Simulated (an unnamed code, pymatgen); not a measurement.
# An unknown phase: cell and symmetry from its lines

The list is the powder pattern of one crystalline phase, taken with neutrons of λ = 2.41 Å. It contains Mo, Y and Si.

Simulated with pymatgen: kinematic powder neutron diffraction, constant wavelength, bound coherent scattering lengths of natural elements, Lorentz factor 1/(sin² θ cos θ), nuclear scattering alone; no thermal factor. Listed are lines of intensity 0.5 or more between 0° and 90°.

| 2θ (°) | I |
| --- | --- |
| 25.046 | 3.1 |
| 37.961 | 0.6 |
| 51.399 | 10.7 |
| 51.401 | 0.8 |
| 53.104 | 28.0 |
| 58.005 | 100.0 |
| 75.655 | 22.6 |
| 75.657 | 56.7 |
| 77.041 | 32.1 |
| 81.156 | 3.5 |
| 81.158 | 1.8 |

Q: What are the crystal system, the lattice parameters and the possible space groups?

A cell with tetragonal axes accounts for every line: 1/d² = (h² + k²)/a² + l²/c². Least squares over the listed lines gives 1/a² = 0.064760 and 1/c² = 0.008095 Å⁻².

```
2θ (°)  1/d² obs  hkl  1/d² calc
25.046   0.03238  002    0.03238
37.961   0.07285  101    0.07285
51.399   0.12951  004    0.12951
51.401   0.12952  110    0.12952
53.104   0.13761  103    0.13761
58.005   0.16190  112    0.16190
75.655   0.25903  114    0.25903
75.657   0.25904  200    0.25904
77.041   0.26713  105    0.26712
81.156   0.29141  006    0.29140
81.158   0.29142  202    0.29142
```

Cell: a = 3.9296 Å, c = 11.1148 Å; volume 171.6 Å³.

All indices obey h+k+l=2n, so the lattice is body-centred (I). The space group sets no further condition on zones or rows. Absences alone leave I4, I-4, I4/m, I422, I4mm, I-4m2, I-42m and I4/mmm; intensities must choose among them.

The lines alone don't give the cell's content. In the model, 2 formula units of YSi2Mo2 fill the cell, 17.2 Å³ a site, density 6.52 g/cm³.

The structure behind the pattern is YSi₂Mo₂ in I4/mmm (no. 139):

```
site  atom    x    y       z
  4d    Mo  1/2    0     1/4
  2a     Y    0    0       0
  4e    Si  1/2  1/2  0.1071
```

The structure is made up (other elements in a known structure type) and was relaxed with DFT (PBEsol) in that symmetry; it need not be stable.

Measured cost of the runs behind these results (YSi2Mo2), all on 4 threads of AMD EPYC 9R14 (Zen 4), shared host:

| program | run | level | atoms | k-mesh | cutoff | wall time |
| --- | --- | --- | --- | --- | --- | --- |
| pymatgen | neutron powder pattern | – | – | – | – | 1.1 s |
| unnamed code | cell relaxation | PBEsol | 5 | 9×9×9 | 420 eV | 14 s |

[Logs are printed without paths, hosts, clocks, repeated set-up lines and the standing remarks that a program may print on its own settings, such as how far it seeks lower states.]

[A formula made up here can match a known compound.]
